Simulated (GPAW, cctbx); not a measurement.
# What do these deviations say about the bonding?

(SnTe)2(GeTe)2, P4/nmm (no. 129, origin choice 1), a = 4.3895 Å, b = 4.3895 Å, c = 12.4045 Å, α = 90.00°, β = 90.00°, γ = 90.00°.

| atom | mult. | x | y | z |
| --- | --- | --- | --- | --- |
| Te1 | 2 | 0 | 1/2 | 0.8671 |
| Te2 | 2 | 0 | 1/2 | 0.3822 |
| Sn1 | 2 | 1/2 | 0 | 0.8716 |
| Ge1 | 2 | 1/2 | 0 | 0.3790 |

The cell is a (SnTe)2(GeTe)2 superlattice along [001] of the rock-salt type, started at the mean lattice constant and relaxed freely, with no substrate.

Absolute values of the static structure factors of the conventional cell from DFT (PBE, GPAW) against free spherical atoms, in electrons:

```csv
hkl,d (Å),free atoms,crystal
001,12.405,15.61,15.60
002,6.202,1.82,1.83
101,4.138,19.34,19.31
003,4.135,49.05,49.09
102,3.583,37.83,38.15
110,3.104,316.00,316.13
004,3.101,312.17,312.31
111,3.011,13.73,13.76
103,3.010,32.76,32.77
112,2.776,1.61,1.60
```

**Question.** Which way does charge move, and which reflections show it best?

Project each element's phase sum on the total phase. |F| rises if density moves to atoms that scatter in phase and falls if it moves to atoms that scatter against it; the rule is for low angles, since changes of shape take over beyond. Where all elements are in phase the terms compete, and the compactness of the donor's and the acceptor's density matters too.

| hkl | Te in phase | Sn in phase | Ge in phase | change (e) | (%) |
| --- | --- | --- | --- | --- | --- |
| 001 | -0.1 | +1.4 | -1.4 | -0.01 | -0.1 |
| 002 | 0.0 | +0.1 | -0.1 | 0.00 | +0.2 |
| 101 | -0.1 | +1.4 | -1.4 | -0.04 | -0.2 |
| 003 | +0.4 | +1.5 | -1.3 | +0.04 | +0.1 |
| 102 | +4.0 | -2.0 | -2.0 | +0.32 | +0.9 |
| 110 | +4.0 | +2.0 | +2.0 | +0.13 | 0.0 |
| 004 | +3.9 | +2.0 | +2.0 | +0.15 | 0.0 |
| 111 | -0.1 | +1.4 | -1.4 | +0.03 | +0.2 |

Low-angle reflections that set elements apart and change by more than 0.05 e: 102 (001, 002, 101, 003 and 111 hardly move and tell little). The sign fits a gain of density on Te and a loss on Sn and Ge. The best witness is 102, +0.9 %, where Te enters with +4.0. The real-space density agrees: Voronoi charges Te -0.13, Sn +0.15, Ge +0.10 e. The shortest bond, Te–Ge, has Δρ = +0.05 e/Å³ at its midpoint.

Run times and hardware (SnGeTe2), on shared hosts:

| program | run | level | atoms | k-mesh | cutoff | hardware | wall time |
| --- | --- | --- | --- | --- | --- | --- | --- |
| GPAW | relaxation | PBE | 8 | 5×5×2 | 570 eV | 4 MPI ranks of Arm Neoverse V1 | 2.3 min |
| GPAW | SCF and density | PBE | 8 | 6×6×2 | 450 eV | 4 MPI ranks of Arm Neoverse V1 | 30 s |
| cctbx | structure factors | – | – | – | – | 1 thread of Arm Neoverse V1 | 0.48 s |

Each time is that of one step. Some steps read the files of earlier runs, which need not all be listed here.

[Outputs are excerpts: Python notices, other lines and further rows are left out; steps that failed or that the build refused (PBEsol, TPSS) are not shown.]

[Logs are printed without paths, hosts, clocks, repeated set-up lines and the standing remarks that a program may print on its own settings, such as how far it seeks lower states.]
